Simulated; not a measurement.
## The 2H-WSSe bilayer (2H stacking) under a gate

How does the 2H-WSSe bilayer (2H stacking) take up charge from its gate?

Program: an electronic-structure code. Level of theory: plane-wave DFT, PBE-D3(BJ), built-in PAW, in the first sound run; inputs show where later runs differ. Results are calculated unless marked as measured.

**1. Starting point**

The cell holds 6 atoms: 2 Se, 2 W and 2 S. Its edges and angles: a = 3.250 Å, b = 3.250 Å, c = 51.560 Å, α = 90.0°, β = 90.0°, γ = 120.0°. Regions: layer 1: 2H-WSSe, 3 atoms (1 Se, 1 W and 1 S); layer 2: 2H-WSSe, 3 atoms (1 Se, 1 W and 1 S). Vacuum lies along c.

**2. Relaxation**

The starting cell is a guess, so the in-plane lattice and the atoms are relaxed first, with the slab cut off from its images along the normal.

input.yaml reads:

```yaml
crystal:
  lattice:
    - [3.25, 0.0, 0.0]
    - [-1.625, 2.8145825623, 0.0]
    - [0.0, 0.0, 51.5596256159]
  atoms:
    - { symbol: Se, position: [0.3333333333, 0.6666666667, 0.400507175] }
    - { symbol: W, position: [0.0, 0.0, 0.4375656275] }
    - { symbol: S, position: [0.3333333333, 0.6666666667, 0.4704225936] }
    - { symbol: Se, position: [0.0, 0.0, 0.5295774064] }
    - { symbol: W, position: [0.3333333333, 0.6666666667, 0.5666358588] }
    - { symbol: S, position: [0.0, 0.0, 0.599492825] }
  periodic: [true, true, false]
kpoints:
  mp_grid: { grid: [12, 12, 1] }
hamiltonian:
  xc: pbe
  dispersion: d3bj
scf:
  occupations: { method: fermi_dirac, width: 0.05 }
  convergence: { dr2_threshold: 1.0e-09 }
relax:
  f_tol: 0.004
  max_steps: 90
  cell: {}
output:
  write_potential: true
  write_density: true
  volumetric_format: npy
```

Run with:

```console
> dft run input.yaml --threads 4 --pin off --max-ram 12288MiB --backend cpu --events-out ev --progress --plain --runs-dir out
```

Numbers of over 12 decimals in the logs are rounded to 6 here.

What it wrote:

```text
Warning: relax.cell: scf.convergence.dr2_threshold = 1e-9 eV is looser than the 1.46180155347e-10 eV advised for a relaxation that steers and ends on the stress (1e-10 eV for each atom of the cell: 6, times the square of relax.cell.stress_2d_tol = 0.05 N/m over 20.3 Å (the atoms' height at the walk's start and 5 Å past either face), 2.468e-2 GPa, over a crystal's default 0.05). What an SCF threshold leaves in a stress goes as its square root, and in the free energy as the threshold itself, and one threshold admits the most on a small cell: [figures from the program's tests cut] Set scf.convergence.dr2_threshold to 1.46180155347e-10 eV or tighter. [rest of the remark cut]
Engine: dft, aarch64-unknown-linux-gnu
Pseudopotentials: kind: paw
Pseudopotential: Se, paw, valence charge 16, recommended cutoff 420 eV (normal), Se.paw
Pseudopotential: W, paw, valence charge 14, recommended cutoff 420 eV (normal), W.paw
Pseudopotential: S, paw, valence charge 6, recommended cutoff 420 eV (normal), S.paw
Functional definition: PBE
  parameter kappa = 0.804
  parameter beta = 0.066725
  exchange = pbe_x(kappa = kappa, mu = beta*pi^2/3)
  correlation = pbe_c(beta = beta)
Crystal: 6 atoms, lattice volume = 471.636 Å³
Basis set: ecut = 420 eV, 9425 PW (Γ), exchange–correlation on 48×48×720 points (8 copies of the dense FFT grid, shifted against one another)
Bands: 44, of which v1, the nominal top of the filled ones, is band 36 counted from 1 (35 counted from 0)
Symmetry: 6 space group operations
Space group: P3m1 (ITA 156), of the structure as read, at distance tolerance 7.8e-5 Å
k-points: 19 of 144 (time reversal used)
Non-local potential: Se, projectors of the file, l = 0: 2, l = 1: 2, l = 2: 3, l = 3: 1
Non-local potential: W, projectors of the file, l = 0: 3, l = 1: 2, l = 2: 2, l = 3: 1
Non-local potential: S, projectors of the file, l = 0: 2, l = 1: 2, l = 2: 2
PAW form: soft (Blöchl's): semilocal exchange-correlation on the pseudo side does not see the compensation charge
PAW one-centre angular grid: Se, 590 points (default); XC on 64 Gauss nodes
PAW one-centre angular grid: W, 590 points (default); XC on 64 Gauss nodes
PAW one-centre angular grid: S, 110 points (default); XC on 64 Gauss nodes
Initial density: superposition of atomic densities (neutral atoms: chi_scale 0, normalization atom), corrected by the library's trained network
Initial wavefunctions: pseudopotential atomic-orbital guess
Functional: x = pbe(κ = 0.804, μ = 0.219515), c = pbe(β = 0.066725)
SCF iter   1: F=—  HF=-33517.205468 eV  |F-HF|=—  |Δ(HF+E_count)|=         —  Δρ=3.16e-3  dr2=2.25e-1  ethr=1.77e-3  ⟨swp⟩=14.3  Hψ=4898  notcnv=0
preconditioner: auto → Resta (q_TF=auto, 1.995 Å⁻¹)  ε∞=2.7  [insulator: Δε(μ)=0.790 eV  Ē_g=7.770 eV  σ=0.050 eV  W_gap=1.00  n_scr=32 (ndim 8)  ℏωp=10.3 eV  f_vac=0.729  D(μ)=0.00/eV (n_scr^D=0)  ε∞_Penn≈2.7  vacuum switching on, ρ_ref=4.4e-3 e/Å³]
SCF iter   2: F=—  HF=-33517.243098 eV  |F-HF|=—  |Δ(HF+E_count)|=   3.76e-2  Δρ=3.65e-3  dr2=6.99e-1  ethr=3.12e-4  ⟨swp⟩=4.1  Hψ=1658  notcnv=0  defer=44  recentre
SCF iter   3: F=—  HF=-33517.195399 eV  |F-HF|=—  |Δ(HF+E_count)|=   4.77e-2  Δρ=1.82e-3  dr2=2.94e-2  ethr=3.12e-4  ⟨swp⟩=3.5  Hψ=1492  notcnv=0  defer=38
SCF iter   4: F=—  HF=-33517.199377 eV  |F-HF|=—  |Δ(HF+E_count)|=   3.98e-3  Δρ=6.90e-4  dr2=9.62e-3  ethr=4.08e-5  ⟨swp⟩=3.1  Hψ=1525  notcnv=0  defer=29
SCF iter   5: F=—  HF=-33517.198883 eV  |F-HF|=—  |Δ(HF+E_count)|=   4.94e-4  Δρ=2.48e-4  dr2=1.38e-3  ethr=1.34e-5  ⟨swp⟩=2.7  Hψ=1140  notcnv=0  defer=29
SCF iter   6: F=—  HF=-33517.198866 eV  |F-HF|=—  |Δ(HF+E_count)|=   1.71e-5  Δρ=1.59e-4  dr2=1.82e-4  ethr=1.92e-6  ⟨swp⟩=2.9  Hψ=1234  notcnv=0  defer=29
SCF iter   7: F=—  HF=-33517.198883 eV  |F-HF|=—  |Δ(HF+E_count)|=   1.75e-5  Δρ=8.49e-5  dr2=1.01e-4  ethr=2.52e-7  ⟨swp⟩=2.9  Hψ=1648  notcnv=0  defer=29
SCF iter   8: F=—  HF=-33517.198886 eV  |F-HF|=—  |Δ(HF+E_count)|=   2.48e-6  Δρ=3.31e-5  dr2=9.73e-6  ethr=1.40e-7  ⟨swp⟩=2.5  Hψ=1122  notcnv=0  defer=29
SCF iter   9: F=—  HF=-33517.198863 eV  |F-HF|=—  |Δ(HF+E_count)|=   2.27e-5  Δρ=1.96e-5  dr2=6.45e-6  ethr=1.35e-8  ⟨swp⟩=3.5  Hψ=1620  notcnv=0  defer=29
SCF iter  10: F=—  HF=-33517.198730 eV  |F-HF|=—  |Δ(HF+E_count)|=   1.33e-4  Δρ=6.27e-6  dr2=8.71e-7  ethr=8.96e-9  ⟨swp⟩=2.6  Hψ=1224  notcnv=0  defer=29
SCF iter  11: F=—  HF=-33517.198730 eV  |F-HF|=—  |Δ(HF+E_count)|=   2.24e-8  Δρ=2.66e-6  dr2=4.05e-8  ethr=1.21e-9  ⟨swp⟩=3.0  Hψ=1278  notcnv=0  defer=29
SCF iter  12: F=—  HF=-33517.198730 eV  |F-HF|=—  |Δ(HF+E_count)|=   5.47e-8  Δρ=8.12e-7  dr2=5.94e-9  ethr=5.62e-11  ⟨swp⟩=3.4  Hψ=1848  notcnv=0  defer=29
SCF iter  13: F=—  HF=-33517.198730 eV  |F-HF|=—  |Δ(HF+E_count)|=   8.04e-9  Δρ=3.60e-7  dr2=3.87e-9  ethr=8.26e-12  ⟨swp⟩=3.2  Hψ=1808  notcnv=0  defer=29
SCF iter  14: F=-33517.198730 eV  HF=-33517.198730 eV  |F-HF|=3.49e-10  |Δ(HF+E_count)|=   2.10e-9  Δρ=1.14e-7  dr2=2.24e-10  ethr=1.39e-12  ⟨swp⟩=11.5  Hψ=6930  notcnv=0
SCF 1 converged in 14 iterations: F = -33517.198730 eV  dr2 = 2.24e-10
  greatest PAW one-centre occupation: 1.000 electrons in one spin orbital (limit 2), on the Se atom at site 3 (counted from 0), in its partial waves of l = 2
relax step   1: F+E_penalty+E_count = -33517.19872989 eV  Δ(F+E_penalty+E_count) = +0.000e0 eV  max|allowed force component| = 2.706e0 eV/Å  Δτ_max = 0.0000 Å  P = -13.350 N/m  Ω = 471.636 Å³  fix = [c, alpha, beta]  reactions: c +0.000 N/m  (14 SCF iters, accepted)
Crystal: 6 atoms, lattice volume = 464.995 Å³
Basis set: ecut = 420 eV, 9233 PW (Γ), exchange–correlation on 48×48×720 points (8 copies of the dense FFT grid, shifted against one another)
Initial density: handed on by an earlier stage of this run
Initial wavefunctions: those handed on with the density
iter 1 solved again at ethr=6.86e-4 eV; its pass at ethr=3.10e-3 eV (dr2=4.94e-1 eV) is discarded
SCF iter   1: F=—  HF=-33518.298366 eV  |F-HF|=—  |Δ(HF+E_count)|=         —  Δρ=7.49e-3  dr2=5.03e-1  ethr=6.86e-4  ⟨swp⟩=2.1  Hψ=5644  notcnv=0
preconditioner: auto → Resta (q_TF=auto, 1.999 Å⁻¹)  ε∞=2.5  [insulator: Δε(μ)=1.043 eV  Ē_g=8.451 eV  σ=0.050 eV  W_gap=1.00  n_scr=32 (ndim 8)  ℏωp=10.3 eV  f_vac=0.738  D(μ)=0.00/eV (n_scr^D=0)  ε∞_Penn≈2.5  vacuum switching on, ρ_ref=5.2e-3 e/Å³]
SCF iter   2: F=—  HF=-33518.254701 eV  |F-HF|=—  |Δ(HF+E_count)|=   4.37e-2  Δρ=4.65e-3  dr2=2.72e-1  ethr=6.86e-4  ⟨swp⟩=3.8  Hψ=1666  notcnv=0
SCF iter   3: F=—  HF=-33518.214760 eV  |F-HF|=—  |Δ(HF+E_count)|=   3.99e-2  Δρ=2.22e-3  dr2=2.17e-2  ethr=3.78e-4  ⟨swp⟩=3.3  Hψ=1428  notcnv=0  defer=30
[...]
SCF iter   6: F=—  HF=-33518.271367 eV  |F-HF|=—  |Δ(HF+E_count)|=   2.12e-4  Δρ=2.78e-4  dr2=7.40e-4  ethr=1.67e-6  ⟨swp⟩=3.1  Hψ=1738  notcnv=0  defer=21
SCF iter   7: F=—  HF=-33518.271216 eV  |F-HF|=—  |Δ(HF+E_count)|=   1.51e-4  Δρ=1.22e-4  dr2=2.47e-4  ethr=1.03e-6  ⟨swp⟩=4.0  Hψ=1766  notcnv=0  defer=21
SCF iter   8: F=—  HF=-33518.271178 eV  |F-HF|=—  |Δ(HF+E_count)|=   3.82e-5  Δρ=3.92e-5  dr2=7.10e-6  ethr=3.44e-7  ⟨swp⟩=2.7  Hψ=1136  notcnv=0  defer=21
SCF iter   9: F=—  HF=-33518.271099 eV  |F-HF|=—  |Δ(HF+E_count)|=   7.88e-5  Δρ=2.37e-5  dr2=3.25e-6  ethr=9.85e-9  ⟨swp⟩=3.9  Hψ=2018  notcnv=0  defer=21
SCF iter  10: F=—  HF=-33518.270970 eV  |F-HF|=—  |Δ(HF+E_count)|=   1.29e-4  Δρ=9.13e-6  dr2=8.10e-7  ethr=4.51e-9  ⟨swp⟩=3.3  Hψ=1544  notcnv=0  defer=27
SCF iter  11: F=—  HF=-33518.270970 eV  |F-HF|=—  |Δ(HF+E_count)|=   1.27e-8  Δρ=3.03e-6  dr2=6.20e-8  ethr=1.13e-9  ⟨swp⟩=3.2  Hψ=1477  notcnv=0  defer=28
SCF iter  12: F=—  HF=-33518.270971 eV  |F-HF|=—  |Δ(HF+E_count)|=   6.26e-8  Δρ=9.70e-7  dr2=6.82e-9  ethr=8.61e-11  ⟨swp⟩=3.4  Hψ=1627  notcnv=0  defer=30
SCF iter  13: F=—  HF=-33518.270971 eV  |F-HF|=—  |Δ(HF+E_count)|=   1.02e-8  Δρ=5.13e-7  dr2=6.80e-9  ethr=9.48e-12  ⟨swp⟩=3.5  Hψ=1767  notcnv=0  defer=30
SCF iter  14: F=-33518.270971 eV  HF=-33518.270971 eV  |F-HF|=5.38e-10  |Δ(HF+E_count)|=   1.42e-9  Δρ=1.36e-7  dr2=1.77e-10  ethr=1.39e-12  ⟨swp⟩=11.8  Hψ=6662  notcnv=0
SCF 3 converged in 14 iterations: F = -33518.270971 eV  dr2 = 1.77e-10
relax step   3: F+E_penalty+E_count = -33518.27097055 eV  Δ(F+E_penalty+E_count) = -5.832e-2 eV  max|allowed force component| = 7.104e-2 eV/Å  Δτ_max = 0.1942 Å  P = +0.040 N/m  Ω = 461.478 Å³  energy of the carried Pulay correction = +3.732e-4 eV  fix = [c, alpha, beta]  reactions: c +0.000 N/m  (14 SCF iters, accepted)
[...]
relax step   4: F+E_penalty+E_count = -33518.27053328 eV  Δ(F+E_penalty+E_count) = +4.373e-4 eV  max|allowed force component| = 4.020e-2 eV/Å  Δτ_max = 0.0758 Å  P = +0.024 N/m  Ω = 462.750 Å³  energy of the carried Pulay correction = +3.260e-4 eV  fix = [c, alpha, beta]  (14 SCF iters, rejected (line search))
[...]
relax step   5: F+E_penalty+E_count = -33518.27240513 eV  Δ(F+E_penalty+E_count) = -1.435e-3 eV  max|allowed force component| = 4.857e-3 eV/Å  Δτ_max = 0.0271 Å  P = +0.044 N/m  Ω = 462.293 Å³  energy of the carried Pulay correction = +3.429e-4 eV  fix = [c, alpha, beta]  reactions: c +0.000 N/m  (12 SCF iters, accepted)
[...]
relax step   6: F+E_penalty+E_count = -33518.27246291 eV  Δ(F+E_penalty+E_count) = -5.777e-5 eV  max|allowed force component| = 2.982e-3 eV/Å  Δτ_max = 0.0090 Å  P = -0.011 N/m  Ω = 462.469 Å³  energy of the carried Pulay correction = +3.364e-4 eV  fix = [c, alpha, beta]  reactions: c -0.000 N/m  (10 SCF iters, accepted)
Initial wavefunctions: pseudopotential atomic-orbital guess (no wavefunctions were taken with the density)
iter 1 solved again at ethr=1.73e-7 eV; its pass at ethr=3.10e-3 eV (dr2=1.25e-4 eV) is discarded
SCF iter   1: F=—  HF=-33518.272228 eV  |F-HF|=—  |Δ(HF+E_count)|=         —  Δρ=1.57e-5  dr2=1.64e-7  ethr=1.73e-7  ⟨swp⟩=7.1  Hψ=9661  notcnv=0
preconditioner: auto → Resta (q_TF=auto, 2.001 Å⁻¹)  ε∞=2.5  [insulator: Δε(μ)=1.009 eV  Ē_g=8.571 eV  σ=0.050 eV  W_gap=1.00  n_scr=32 (ndim 8)  ℏωp=10.4 eV  f_vac=0.744  D(μ)=0.00/eV (n_scr^D=0)  ε∞_Penn≈2.5  vacuum switching on, ρ_ref=5.3e-3 e/Å³]
SCF iter   2: F=—  HF=-33518.272076 eV  |F-HF|=—  |Δ(HF+E_count)|=   1.52e-4  Δρ=8.05e-6  dr2=4.75e-8  ethr=2.28e-10  ⟨swp⟩=4.6  Hψ=2386  notcnv=0
SCF iter   3: F=—  HF=-33518.272076 eV  |F-HF|=—  |Δ(HF+E_count)|=   3.42e-8  Δρ=2.12e-6  dr2=8.56e-8  ethr=6.60e-11  ⟨swp⟩=3.1  Hψ=1762  notcnv=0
SCF iter   4: F=—  HF=-33518.272076 eV  |F-HF|=—  |Δ(HF+E_count)|=   7.41e-9  Δρ=8.98e-7  dr2=7.75e-9  ethr=6.60e-11  ⟨swp⟩=3.1  Hψ=1321  notcnv=0
SCF iter   5: F=-33518.272076 eV  HF=-33518.272076 eV  |F-HF|=8.95e-10  |Δ(HF+E_count)|=  1.31e-10  Δρ=3.84e-7  dr2=7.35e-10  ethr=1.39e-12  ⟨swp⟩=15.5  Hψ=7924  notcnv=0
SCF 7 converged in 5 iterations: F = -33518.272076 eV  dr2 = 7.35e-10
relax step   7: F+E_penalty+E_count = -33518.27207598 eV  Δ(F+E_penalty+E_count) = +3.869e-4 eV  max|allowed force component| = 2.929e-3 eV/Å  Δτ_max = 0.0000 Å  P = -0.006 N/m  Ω = 462.469 Å³  fix = [c, alpha, beta]  reactions: c -0.000 N/m  stress off target by 6.11e-3 N/m on what of the cell is left free  SCF on the basis re-selected at this cell (its energy is not comparable with the rows above)  (5 SCF iters)
basis re-selected at this cell: Δ(F+E_penalty+E_count) = +3.869e-4 eV, ΔP = +0.005 N/m vs the last step (what re-selecting the basis moved, of the pressure what is left beyond the Pulay correction that the steps carried, after the strain that the cell walked since its last selection, with what the two solves' SCF thresholds leave and, on support functions, any second-order correction that the steps lacked; it is no m [...]
SCF converged after 5 iterations
Free energy (F): -33518.272076 eV
Harris-Foulkes:  -33518.272076 eV  (|F-HF|=8.95e-10)
Internal energy: -33518.272074 eV  (E = F + TS)
E sigma→0 (E₀):  -33518.272075 eV
Entropy (-TS):   -0.000002 eV (-0.000 meV/atom)
Fermi energy:    -4.513477 eV
--- Per-component energies (eV) ---
  E_band       = -2284.516032
  E_kinetic    = 1356.262394
  E_local      = -478204.529391  (includes V_loc(G=0)·N_el)
  E_nonlocal   = -1132.740685
  E_hartree    = 238185.673901
  E_xc         = -938.876842
  E_vxc        = -852.059163  (∫ρ·V_xc dr)
  E_paw        = -22148.535252  (= ΣΔE_a)
  E_vpaw       = 177.207272  (= ΣTr[D̂ρ^β])
  E_aug_tail   = -0.001324  (compensation charges beyond the density's cutoff)
  E_ewald      = 229366.797653
  E_disp       = -2.322527  (pairwise vdW)
  E_smearing   = -0.000002  (= −TS)
  E_closure    = 0.000000  (closes the sum)
  Σ components = -33518.272076   (vs F -33518.272076, Δ=0.00e0)
--- Forces (eV/Å), atoms counted from 1 ---
  atom   1  Se    -0.00000000    -0.00000000     0.00256532
  atom   2  W      0.00000000     0.00000000    -0.00156645
  atom   3  S      0.00000000     0.00000000    -0.00259940
  atom   4  Se     0.00000000     0.00000000     0.00292846
  atom   5  W     -0.00000000    -0.00000000     0.00120304
  atom   6  S     -0.00000000     0.00000000    -0.00253617
  max |Σ_I F_I| component: 5.19e-6 eV/Å
--- 2D stress c σ (N/m, compression-positive) ---
       -0.006111       0.000000      -0.000000
        0.000000      -0.006111      -0.000000
       -0.000000      -0.000000      -0.000000
  P = ½ c Tr σ = -0.0061 N/m
--- Band table (eV; the first three rows and the last of 19) ---
  k-point 0: bands = [... 32 lower, -6.2861, -6.2861, -5.6723, -4.9819, -2.7659, -2.7659, -2.5018, -2.5018, ... 4 higher]
  k-point 1: bands = [... 32 lower, -6.4417, -6.3671, -5.6727, -5.1110, -2.9278, -2.8202, -2.7260, -2.4740, ... 4 higher]
  k-point 2: bands = [... 32 lower, -6.7112, -6.5329, -5.9617, -5.4592, -3.4941, -2.9657, -2.9566, -2.5573, ... 4 higher]
  k-point 18: bands = [... 32 lower, -7.9715, -7.4424, -5.7348, -5.0858, -3.8981, -3.2473, -2.8236, -1.9404, ... 4 higher]
  the weakly bound empty levels are not read free of the cell's end (no_gap_told)
--- Relaxed structure (6 steps of the walk, 5 accepted, 1 SCFs on fresh bases) ---
  F+E_penalty+E_count = -33518.27207598 eV   max|allowed force component| = 2.929e-3 eV/Å   (the final SCF, on the basis selected at the relaxed cell)
  cell:  # Å, volume = 462.4692 Å³
    - [3.218261, 0, 0]
    - [-1.609130, 2.787095, 0]
    - [0, 0, 51.5596256159]
  atoms:
    - { symbol: Se, position: [0.333333, 0.666667, 0.407999] }
    - { symbol: W, position: [0, -2.775557561562892e-17, 0.441334] }
    - { symbol: S, position: [0.333333, 0.666667, 0.471235] }
    - { symbol: Se, position: [0, -2.775557561562892e-17, 0.529020] }
    - { symbol: W, position: [0.333333, 0.666667, 0.562340] }
    - { symbol: S, position: [0, -2.775557561562892e-17, 0.592274] }
```

It took 77 s on 4 threads of Arm Neoverse V2, shared host; peak memory 1 GiB.

Step by step:

| step | energy less that of the first step (eV) | largest force component (eV/Å) | volume (Å³) |
| --- | --- | --- | --- |
| 1 | 0.0000 | 2.7061 | 471.64 |
| 2 | -1.0139 | 0.9361 | 464.99 |
| 3 | -1.0722 | 0.0710 | 461.48 |
| 4 | -1.0718 | 0.0402 | 462.75 |
| 5 | -1.0737 | 0.0049 | 462.29 |
| 6 | -1.0737 | 0.0030 | 462.47 |
| 7* | -1.0733 | 0.0029 | 462.47 |

Relaxation steps marked * repeat the geometry before them on a plane-wave basis chosen anew for their cell, so energy and pressure can jump there. Relaxation step 4 was tried and not accepted.

The run keeps the 6 symmetry operations that it works with, so distortions that break them were not tested.

| cell as run | before | after | change |
| --- | --- | --- | --- |
| a (Å) | 3.250 | 3.218 | -1.0 % |
| b (Å) | 3.250 | 3.218 | -1.0 % |

The atoms that moved most (Å, along periodic axes as changes of fractional coordinates times the final cell, across vacuum about the mean position):

| atom | dx | dy | dz | length |
| --- | --- | --- | --- | --- |
| Se1 | 0.000 | 0.000 | 0.386 | 0.386 |
| S6 | 0.000 | 0.000 | -0.372 | 0.372 |
| W5 | 0.000 | 0.000 | -0.222 | 0.222 |
| W2 | 0.000 | 0.000 | 0.194 | 0.194 |
| S3 | 0.000 | 0.000 | 0.042 | 0.042 |
| Se4 | 0.000 | 0.000 | -0.029 | 0.029 |

The relaxed structure:

```xyz
6
Lattice="3.2183 0.0000 0.0000 -1.6091 2.7871 0.0000 0.0000 0.0000 51.5596" Properties=species:S:1:pos:R:3
Se    0.0000    1.8581   21.0363
W     0.0000    0.0000   22.7550
S     0.0000    1.8581   24.2967
Se    0.0000    0.0000   27.2761
W     0.0000    1.8581   28.9940
S     0.0000    0.0000   30.5374
```

The lattice constant a goes from 3.250 to 3.218 Å.

[end of part 1 of 4]

[Logs are printed without paths, hosts, clocks, repeated set-up lines and the standing remarks that a program may print on its own settings, such as how far it seeks lower states.]

[Hosts, paths, dates, database ids (printed as entryN), source tags and the programs' standing remarks are cut or masked in the printed files.]

[Maps of the electrostatic potential energy from the program leave out the sawtooth potential of an applied field or a dipole correction, so their vacuum need not be flat; planar profiles and work functions include it.]
